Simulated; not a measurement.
## Scatterers in a linear Ni chain

Aim: how strongly do single defects scatter electrons in this chain?

Method: DFT LDA, plane waves, PAW; relaxation of a chain's period, in the first sound run; inputs show where later runs differ.

**1. The structure**

The cell holds 1 atom: 1 Ni. Its edges and angles: a = 7.500 Å, b = 7.500 Å, c = 2.306 Å, α = 90.0°, β = 90.0°, γ = 90.0°. Vacuum lies along a and b. The structure's axis is c.

**2. The relaxed wire**

Band widths follow the bond lengths, so the chain is relaxed first. The atoms and the third cell vector are free; the box across stays fixed as vacuum. Moments are seeded so that a magnetic state can form if it lies lower. A Fermi-Dirac smearing is set since the result may be a metal. The pressure printed is a third of the stress's trace over the whole box, vacuum included; only the stress along the axis is relaxed.

File input.yaml:

```yaml
crystal:
  lattice:
    - [7.5, 0.0, 0.0]
    - [0.0, 7.5, 0.0]
    - [0.0, 0.0, 2.3064]
  atoms:
    - { symbol: Ni, position: [0.5, 0.5, 0.0], spin: 1.0 }
magnetization:
  spin_polarized: true
kpoints:
  mp_grid: { grid: [1, 1, 35] }
scf:
  occupations: { method: fermi_dirac, width: 0.05 }
hamiltonian:
  xc: lda
relax:
  cell: { fix: [a, b, alpha, beta, gamma] }
  max_steps: 60
```

Launch:

```console
> dft run input.yaml --threads 4 --pin off --max-ram 8192MiB --backend cpu --events-out ev --progress --plain --runs-dir out
```

Numbers of over 12 decimals in the logs are rounded to 6 here.

What it wrote:

```text
Engine: dft, x86_64-unknown-linux-gnu
Pseudopotentials: kind: paw
Pseudopotential: Ni, paw, valence charge 18, recommended cutoff 420 eV (normal), Ni.paw
Functional definition: SPW92
  exchange = slater_x
  correlation = pw_c
Crystal: 1 atoms, lattice volume = 129.735 Å³
Basis set: ecut = 420 eV, 2527 PW (Γ)
Bands: 14, of which v1, the nominal top of the filled ones, is band 9 counted from 1 (8 counted from 0)
Symmetry: 16 space group operations
Space group: P4/mmm (ITA 123), of the structure as read, at distance tolerance 5.1e-5 Å
Magnetic group: BNS 123.339 (UNI 999), of the structure as read, at distance tolerance 5.1e-5 Å
k-points: 18 of 35
Non-local potential: Ni, projectors of the file, l = 0: 3, l = 1: 2, l = 2: 3, l = 3: 1
PAW form: soft (Blöchl's): semilocal exchange-correlation on the pseudo side does not see the compensation charge
PAW frozen core: Ni, regenerated for the run's functional, and the local potential with it (the file was generated under x = pbe(κ = 0.804, μ = 0.219515), c = pbe(β = 0.066725))
PAW one-centre angular grid: Ni, 590 points (default); XC on 64 Gauss nodes
Initial density: superposition of atomic densities (neutral atoms: chi_scale 0, normalization atom)
Starting moments: Σ|m| = 1 μB on 1 of 1 site
Initial wavefunctions: pseudopotential atomic-orbital guess
Functional: x = slater, c = lda
SCF iter   1: F=—  HF=-5768.534407 eV  |F-HF|=—  |Δ(HF+E_count)|=         —  Δρ=3.02e-2 (↑3.02e-2 ↓9.35e-3)  dr2=1.48e0  dr2_m=2.00e-1  M=1.255 μB ∫|m|=1.259 μB  β_m=0.30  ethr=3.10e-3  ⟨swp⟩=5.4  Hψ=2978  notcnv=0
Mixer restart at iter 1: flushing history
preconditioner: auto → LDOS  [metal: Δε(μ)=0.012 eV  Ē_g=6.692 eV  σ=0.050 eV  W_gap=0.06  n_scr=20 (ndim 8)  ℏωp=10.3 eV  f_vac=0.709  D(μ)=5.75/eV (n_scr^D=38)]
spin=Collinear: LDOS preconditioning applied to the charge; magnetization (m = ρ↑ − ρ↓) channel mixes plain (no charge-response kernel on spin).
SCF iter   2: F=—  HF=-5769.029078 eV  |F-HF|=—  |Δ(HF+E_count)|=   4.95e-1  Δρ=1.74e-2 (↑1.74e-2 ↓7.46e-3)  dr2=4.13e-1  dr2_m=1.31e-1  M=1.292 μB ∫|m|=1.298 μB  β_m=0.51  ethr=3.10e-3  ⟨swp⟩=2.3  Hψ=1122  notcnv=0  defer=8
SCF iter   3: F=—  HF=-5769.648328 eV  |F-HF|=—  |Δ(HF+E_count)|=   6.19e-1  Δρ=4.45e-3 (↑4.27e-3 ↓4.45e-3)  dr2=7.73e-2  dr2_m=2.62e-3  M=1.214 μB ∫|m|=1.238 μB  β_m=0.56  ethr=2.30e-3  ⟨swp⟩=2.9  Hψ=945  notcnv=0  defer=8
SCF iter   4: F=—  HF=-5769.766424 eV  |F-HF|=—  |Δ(HF+E_count)|=         —  Δρ=2.95e-3 (↑1.53e-3 ↓2.95e-3)  dr2=2.95e-3  dr2_m=5.43e-3  M=1.198 μB ∫|m|=1.220 μB  β_m=0.56  ethr=4.30e-4  ⟨swp⟩=2.5  Hψ=1052  notcnv=0  defer=8
Mixer restart at iter 4: flushing history
SCF iter   5: F=—  HF=-5769.778200 eV  |F-HF|=—  |Δ(HF+E_count)|=   1.18e-2  Δρ=1.66e-3 (↑1.22e-3 ↓1.66e-3)  dr2=5.05e-4  dr2_m=2.18e-3  M=1.193 μB ∫|m|=1.214 μB  β_m=0.78  ethr=1.64e-5  ⟨swp⟩=2.0  Hψ=881  notcnv=0  defer=8
SCF iter   6: F=—  HF=-5769.783987 eV  |F-HF|=—  |Δ(HF+E_count)|=   5.79e-3  Δρ=1.50e-3 (↑3.34e-4 ↓1.50e-3)  dr2=2.02e-3  dr2_m=5.57e-4  M=1.174 μB ∫|m|=1.192 μB  β_m=0.74  ethr=2.81e-6  ⟨swp⟩=2.0  Hψ=988  notcnv=0  defer=8
SCF iter   7: F=—  HF=-5769.783559 eV  |F-HF|=—  |Δ(HF+E_count)|=   4.28e-4  Δρ=1.14e-4 (↑9.04e-5 ↓1.14e-4)  dr2=2.21e-5  dr2_m=2.02e-6  M=1.175 μB ∫|m|=1.194 μB  β_m=0.86  ethr=2.81e-6  ⟨swp⟩=2.0  Hψ=842  notcnv=0  defer=9
SCF iter   8: F=—  HF=-5769.783633 eV  |F-HF|=—  |Δ(HF+E_count)|=   7.43e-5  Δρ=4.06e-5 (↑4.06e-5 ↓3.57e-5)  dr2=5.48e-7  dr2_m=1.42e-6  M=1.177 μB ∫|m|=1.195 μB  β_m=0.80  ethr=1.23e-7  ⟨swp⟩=2.1  Hψ=700  notcnv=0  defer=9
SCF iter   9: F=—  HF=-5769.783634 eV  |F-HF|=—  |Δ(HF+E_count)|=   1.42e-6  Δρ=2.01e-5 (↑7.31e-6 ↓2.01e-5)  dr2=1.96e-7  dr2_m=1.77e-7  M=1.177 μB ∫|m|=1.196 μB  β_m=0.90  ethr=3.04e-9  ⟨swp⟩=2.4  Hψ=795  notcnv=0  defer=9
SCF iter  10: F=—  HF=-5769.783635 eV  |F-HF|=—  |Δ(HF+E_count)|=   4.79e-8  Δρ=3.63e-6 (↑1.63e-6 ↓3.63e-6)  dr2=1.91e-9  dr2_m=7.24e-9  M=1.178 μB ∫|m|=1.196 μB  β_m=0.90  ethr=1.09e-9  ⟨swp⟩=2.3  Hψ=694  notcnv=0  defer=9
SCF iter  11: F=-5769.783635 eV  HF=-5769.783635 eV  |F-HF|=6.50e-10  |Δ(HF+E_count)|=   2.95e-9  Δρ=1.38e-6 (↑2.06e-7 ↓1.38e-6)  dr2=8.74e-10  dr2_m=5.78e-10  M=1.178 μB ∫|m|=1.196 μB  ethr=1.06e-11  ⟨swp⟩=1.3  Hψ=1486  notcnv=0
SCF 1 converged in 11 iterations: F = -5769.783635 eV  dr2 = 8.74e-10
  greatest PAW one-centre occupation: 1.003 electrons in one spin orbital (limit 2), on the Ni atom at site 0 (counted from 0), in its partial waves of l = 1
relax step   1: F+E_penalty+E_count = -5769.78363452 eV  Δ(F+E_penalty+E_count) = +0.000e0 eV  max|allowed force component| = 0.000e0 eV/Å  Δτ_max = 0.0000 Å  P = -1.318 GPa  Ω = 129.735 Å³  fix = [a, b, alpha, beta, gamma]  reactions: a -0.113, b -0.113 GPa  (11 SCF iters, dr2 threshold 1.00e-7 eV, accepted)
Crystal: 1 atoms, lattice volume = 125.590 Å³
Basis set: ecut = 420 eV, 2463 PW (Γ)
Initial density: handed on by an earlier stage of this run
Starting moments: Σ|m| = 1 μB on 1 of 1 site; this step starts from the density that it was given
Initial wavefunctions: those handed on with the density
iter 1 solved again at ethr=6.63e-6 eV; its pass at ethr=3.10e-3 eV (dr2=1.19e-3 eV) is discarded
SCF iter   1: F=—  HF=-5769.869571 eV  |F-HF|=—  |Δ(HF+E_count)|=         —  Δρ=1.46e-3 (↑4.42e-4 ↓1.46e-3)  dr2=1.37e-3  dr2_m=5.98e-4  M=1.172 μB ∫|m|=1.190 μB  β_m=0.30  ethr=6.63e-6  ⟨swp⟩=2.0  Hψ=3574  notcnv=0
preconditioner: auto → LDOS  [metal: Δε(μ)=0.024 eV  Ē_g=6.778 eV  σ=0.050 eV  W_gap=0.12  n_scr=20 (ndim 8)  ℏωp=10.5 eV  f_vac=0.739  D(μ)=4.49/eV (n_scr^D=28)]
spin=Collinear: LDOS preconditioning applied to the charge; magnetization (m = ρ↑ − ρ↓) channel mixes plain (no charge-response kernel on spin).
SCF iter   2: F=—  HF=-5769.869321 eV  |F-HF|=—  |Δ(HF+E_count)|=   2.50e-4  Δρ=8.64e-4 (↑3.13e-4 ↓8.64e-4)  dr2=6.54e-4  dr2_m=2.16e-4  M=1.169 μB ∫|m|=1.188 μB  β_m=0.55  ethr=6.63e-6  ⟨swp⟩=1.0  Hψ=504  notcnv=0
SCF iter   3: F=—  HF=-5769.869408 eV  |F-HF|=—  |Δ(HF+E_count)|=   8.72e-5  Δρ=2.17e-4 (↑2.17e-4 ↓1.41e-4)  dr2=4.10e-5  dr2_m=1.62e-5  M=1.162 μB ∫|m|=1.183 μB  β_m=0.74  ethr=3.63e-6  ⟨swp⟩=2.0  Hψ=641  notcnv=0
SCF iter   4: F=—  HF=-5769.869439 eV  |F-HF|=—  |Δ(HF+E_count)|=   3.08e-5  Δρ=2.01e-4 (↑7.73e-5 ↓2.01e-4)  dr2=2.03e-5  dr2_m=1.70e-5  M=1.158 μB ∫|m|=1.180 μB  β_m=0.87  ethr=2.28e-7  ⟨swp⟩=2.5  Hψ=827  notcnv=0
SCF iter   5: F=—  HF=-5769.869448 eV  |F-HF|=—  |Δ(HF+E_count)|=   9.12e-6  Δρ=1.04e-5 (↑6.69e-6 ↓1.04e-5)  dr2=1.08e-7  dr2_m=5.53e-8  M=1.157 μB ∫|m|=1.179 μB  β_m=0.87  ethr=1.13e-7  ⟨swp⟩=2.1  Hψ=699  notcnv=0
[...]
SCF iter   6: F=—  HF=-5769.941473 eV  |F-HF|=—  |Δ(HF+E_count)|=   8.70e-6  Δρ=1.56e-4 (↑1.08e-4 ↓1.56e-4)  dr2=4.88e-5  dr2_m=7.64e-7  M=1.108 μB ∫|m|=1.142 μB  β_m=0.62  ethr=1.96e-7  ⟨swp⟩=1.0  Hψ=504  notcnv=0
SCF iter   7: F=—  HF=-5769.941462 eV  |F-HF|=—  |Δ(HF+E_count)|=   1.09e-5  Δρ=4.79e-5 (↑3.07e-5 ↓4.79e-5)  dr2=4.51e-6  dr2_m=9.86e-8  M=1.109 μB ∫|m|=1.143 μB  β_m=0.65  ethr=1.96e-7  ⟨swp⟩=2.5  Hψ=699  notcnv=0
SCF iter   8: F=—  HF=-5769.941462 eV  |F-HF|=—  |Δ(HF+E_count)|=   7.78e-7  Δρ=2.91e-6 (↑2.52e-6 ↓2.91e-6)  dr2=1.57e-8  dr2_m=1.24e-9  M=1.109 μB ∫|m|=1.143 μB  β_m=0.75  ethr=2.50e-8  ⟨swp⟩=2.5  Hψ=742  notcnv=0
SCF iter   9: F=-5769.941462 eV  HF=-5769.941462 eV  |F-HF|=2.53e-9  |Δ(HF+E_count)|=   1.22e-8  Δρ=2.65e-6 (↑2.85e-7 ↓2.65e-6)  dr2=3.14e-9  dr2_m=1.76e-9  M=1.109 μB ∫|m|=1.143 μB  ethr=8.75e-11  ⟨swp⟩=2.5  Hψ=1888  notcnv=0
SCF 3 converged in 9 iterations: F = -5769.941462 eV  dr2 = 3.14e-9
relax step   3: F+E_penalty+E_count = -5769.94146170 eV  Δ(F+E_penalty+E_count) = -7.201e-2 eV  max|allowed force component| = 0.000e0 eV/Å  Δτ_max = 0.0000 Å  P = -0.270 GPa  Ω = 119.265 Å³  energy of the carried Pulay correction = +5.151e-4 eV  fix = [a, b, alpha, beta, gamma]  reactions: a -0.109, b -0.109 GPa  (9 SCF iters, dr2 threshold 1.00e-7 eV, accepted)
[...]
relax step   4: F+E_penalty+E_count = -5769.94377583 eV  Δ(F+E_penalty+E_count) = -2.314e-3 eV  max|allowed force component| = 0.000e0 eV/Å  Δτ_max = 0.0000 Å  P = -0.056 GPa  Ω = 117.968 Å³  energy of the carried Pulay correction = +5.813e-4 eV  fix = [a, b, alpha, beta, gamma]  reactions: a -0.109, b -0.109 GPa  (8 SCF iters, dr2 threshold 1.00e-7 eV, accepted)
[...]
relax step   5: F+E_penalty+E_count = -5769.94309782 eV  Δ(F+E_penalty+E_count) = +6.780e-4 eV  max|allowed force component| = 0.000e0 eV/Å  Δτ_max = 0.0000 Å  P = -0.055 GPa  Ω = 117.968 Å³  fix = [a, b, alpha, beta, gamma]  reactions: a -0.107, b -0.107 GPa  stress off target by 5.08e-2 GPa on what of the cell is left free  SCF on the basis re-selected at this cell (its energy is not comparable with the rows above)  (9 SCF iters)
[...]
relax step   6: F+E_penalty+E_count = -5769.94310628 eV  Δ(F+E_penalty+E_count) = -8.468e-6 eV  max|allowed force component| = 0.000e0 eV/Å  Δτ_max = 0.0000 Å  P = -0.071 GPa  Ω = 118.062 Å³  energy of the carried Pulay correction = -6.992e-6 eV  fix = [a, b, alpha, beta, gamma]  reactions: a -0.107, b -0.107 GPa  (8 SCF iters, dr2 threshold 6.46e-9 eV, accepted)
iter 1 solved again at ethr=2.77e-7 eV; its pass at ethr=3.10e-3 eV (dr2=4.99e-5 eV) is discarded
SCF iter   1: F=—  HF=-5769.942926 eV  |F-HF|=—  |Δ(HF+E_count)|=         —  Δρ=2.63e-5 (↑1.74e-5 ↓2.63e-5)  dr2=5.90e-8  dr2_m=2.17e-8  M=1.102 μB ∫|m|=1.137 μB  β_m=0.65  ethr=2.77e-7  ⟨swp⟩=3.0  Hψ=4301  notcnv=0
preconditioner: auto → LDOS  [metal: Δε(μ)=0.033 eV  Ē_g=7.221 eV  σ=0.050 eV  W_gap=0.16  n_scr=8 (ndim 8)  ℏωp=10.8 eV  f_vac=0.742  D(μ)=3.62/eV (n_scr^D=20)]
spin=Collinear: LDOS preconditioning applied to the charge; magnetization (m = ρ↑ − ρ↓) channel mixes plain (no charge-response kernel on spin).
SCF iter   2: F=—  HF=-5769.943074 eV  |F-HF|=—  |Δ(HF+E_count)|=   1.47e-4  Δρ=9.31e-6 (↑6.21e-6 ↓9.31e-6)  dr2=1.38e-8  dr2_m=2.64e-9  M=1.102 μB ∫|m|=1.137 μB  β_m=0.58  ethr=3.28e-10  ⟨swp⟩=2.4  Hψ=826  notcnv=0
SCF iter   3: F=—  HF=-5769.943107 eV  |F-HF|=—  |Δ(HF+E_count)|=   3.38e-5  Δρ=3.43e-6 (↑2.28e-6 ↓3.43e-6)  dr2=3.44e-9  dr2_m=5.29e-10  M=1.102 μB ∫|m|=1.137 μB  β_m=0.76  ethr=7.67e-11  ⟨swp⟩=2.7  Hψ=712  notcnv=0
SCF iter   4: F=—  HF=-5769.943114 eV  |F-HF|=—  |Δ(HF+E_count)|=   6.84e-6  Δρ=1.43e-6 (↑1.26e-6 ↓1.43e-6)  dr2=4.28e-9  dr2_m=2.53e-11  M=1.102 μB ∫|m|=1.137 μB  β_m=0.68  ethr=1.91e-11  ⟨swp⟩=3.6  Hψ=885  notcnv=0
SCF iter   5: F=—  HF=-5769.943115 eV  |F-HF|=—  |Δ(HF+E_count)|=   3.16e-7  Δρ=2.11e-7 (↑2.11e-7 ↓1.73e-7)  dr2=4.31e-11  dr2_m=9.20e-12  M=1.102 μB ∫|m|=1.137 μB  β_m=0.70  ethr=1.91e-11  ⟨swp⟩=2.2  Hψ=690  notcnv=0
SCF iter   6: F=—  HF=-5769.943115 eV  |F-HF|=—  |Δ(HF+E_count)|=   1.26e-8  Δρ=5.87e-8 (↑1.31e-8 ↓5.87e-8)  dr2=1.77e-12  dr2_m=8.73e-13  M=1.102 μB ∫|m|=1.137 μB  β_m=0.74  ethr=1.00e-12  ⟨swp⟩=1.7  Hψ=593  notcnv=0
SCF iter   7: F=—  HF=-5769.943115 eV  |F-HF|=—  |Δ(HF+E_count)|=  1.11e-10  Δρ=2.72e-8 (↑2.72e-8 ↓1.27e-8)  dr2=5.84e-13  dr2_m=2.87e-13  M=1.102 μB ∫|m|=1.137 μB  β_m=0.74  ethr=1.00e-12  ⟨swp⟩=1.0  Hψ=504  notcnv=0
SCF iter   8: F=-5769.943115 eV  HF=-5769.943115 eV  |F-HF|=0.00e0  |Δ(HF+E_count)|=  3.64e-12  Δρ=8.08e-8 (↑1.74e-8 ↓8.08e-8)  dr2=2.43e-12  dr2_m=2.47e-12  M=1.102 μB ∫|m|=1.137 μB  ethr=1.00e-12  ⟨swp⟩=3.0  Hψ=1671  notcnv=0
SCF 7 converged in 8 iterations: F = -5769.943115 eV  dr2 = 2.43e-12
relax step   7: F+E_penalty+E_count = -5769.94311461 eV  Δ(F+E_penalty+E_count) = -8.324e-6 eV  max|allowed force component| = 0.000e0 eV/Å  Δτ_max = 0.0000 Å  P = -0.071 GPa  Ω = 118.062 Å³  fix = [a, b, alpha, beta, gamma]  reactions: a -0.107, b -0.107 GPa  stress off target by 2.16e-3 GPa on what of the cell is left free  SCF on the basis re-selected at this cell (its energy is not comparable with the rows above)  (8 SCF iters)
basis re-selected at this cell: Δ(F+E_penalty+E_count) = -8.324e-6 eV, ΔP = -0.000 GPa vs the last step (what re-selecting the basis moved, of the pressure what is left beyond the Pulay correction that the steps carried, after the strain that the cell walked since its last selection, with what the two solves' SCF thresholds leave and, on support functions, any second-order correction that the steps lacked; it is no measure of the basis error at this ecutwfc). This SCF's stress stands 2.16e-3 GPa from its target on what of the cell is left free (relax.cell.stress_tol is 5.00e-2 GPa) and its largest allowed force component is 0.00e0 eV/Å (relax.f_tol is 1.00e-2 eV/Å): [rest of the remark cut]
SCF converged after 8 iterations
Magnetization: 1.1017 μB (9.5509 up, 8.4491 down)
Absolute magnetization: 1.1376 μB (∫|ρ↑−ρ↓|, with the PAW one-centre terms)
Spin contamination: 0.0059 ħ² per cell (⟨S²⟩ above its minimum at these occupations)
Per-site moments (μB) at R_I (Å): [(1.059724, 0.865785)]
Free energy (F): -5769.943115 eV
Harris-Foulkes:  -5769.943115 eV  (|F-HF|=0.00e0)
Internal energy: -5769.914775 eV  (E = F + TS)
E sigma→0 (E₀):  -5769.928945 eV
Entropy (-TS):   -0.028339 eV (-28.339 meV/atom)
Fermi energy:    -3.149677 eV
--- Per-component energies (eV) ---
  E_band       = -651.456579
  E_kinetic    = 281.744224
  E_local      = -8479.973010  (includes V_loc(G=0)·N_el)
  E_nonlocal   = 647.606840
  E_hartree    = 3770.291411
  E_xc         = -80.156263
  E_vxc        = -103.699718  (∫ρ·V_xc dr)
  E_paw        = -1569.851508  (= ΣΔE_a)
  E_vpaw       = -537.718359  (= ΣTr[D̂ρ^β])
  E_aug_tail   = 0.000481  (compensation charges beyond the density's cutoff)
  E_ewald      = -340.011070
  E_core_change = 0.434120  (= ΣΔE_core)
  E_smearing   = -0.028339  (= −TS)
  E_closure    = -0.000000  (closes the sum)
  Σ components = -5769.943115   (vs F -5769.943115, Δ=0.00e0)
--- Forces (eV/Å), atoms counted from 1 ---
  atom   1  Ni     0.00000000     0.00000000     0.00000000
  max |Σ_I F_I| component: 2.02e-28 eV/Å
--- Stress (GPa, compression-positive) ---
       -0.107487       0.000000       0.000000
        0.000000      -0.107487       0.000000
        0.000000       0.000000       0.002157
  P = ⅓ Tr σ = -0.0709 GPa (-0.709 kbar)
--- Relaxed structure (5 steps of the walk, 5 accepted, 2 SCFs on fresh bases) ---
  F+E_penalty+E_count = -5769.94311461 eV   max|allowed force component| = 0.000e0 eV/Å   (the final SCF, on the basis selected at the relaxed cell)
  cell:  # Å, volume = 118.0616 Å³
    - [7.5, 0.0, 0.0]
    - [0.0, 7.5, 0.0]
    - [0.0, 0.0, 2.098872]
  atoms:
    - { symbol: Ni, position: [0.5, 0.5, 0.0] }
```

Run time: 6.9 s. Hardware: 4 threads of AMD EPYC 7B13 (Zen 3), shared host; peak memory 0.45 GiB.

Relaxation path:

```
step  energy less that of the first step (eV)  largest force component (eV/Å)  pressure (GPa)  volume (Å³)
   1                                   0.0000                          0.0000           -1.32       129.73
   2                                  -0.0858                          0.0000           -1.02       125.59
   3                                  -0.1578                          0.0000           -0.27       119.27
   4                                  -0.1601                          0.0000           -0.06       117.97
  5*                                  -0.1595                          0.0000           -0.05       117.97
   6                                  -0.1595                          0.0000           -0.07       118.06
  7*                                  -0.1595                          0.0000           -0.07       118.06
```

Relaxation steps marked * repeat the geometry before them on a plane-wave basis chosen anew for their cell, so energy and pressure can jump there.

```
cell as run  before  after  change
      c (Å)   2.306  2.099  -9.0 %
```

The relaxed structure:

```xyz
1
Lattice="7.5000 0.0000 0.0000 0.0000 7.5000 0.0000 0.0000 0.0000 2.0989" Properties=species:S:1:pos:R:3
Ni    3.7500    3.7500    0.0000
```

This step gave:

* energy at zero smearing: -5769.9289 eV
* total moment: 1.102 μB
* absolute moment: 1.138 μB
* cell length along the wire: 2.099 Å

Site moment by atom:

```
atom  site moment (μB)
 Ni1              1.06
```

The cell's length comes to 2.099 Å with an absolute moment of 1.14 μB a cell.

(Part 1 of 7 ends here.)

[Logs are printed without paths, hosts, clocks, repeated set-up lines and the standing remarks that a program may print on its own settings, such as how far it seeks lower states.]

[Hosts, paths, dates, database ids (printed as entryN), source tags and the programs' standing remarks are cut or masked in the printed files.]
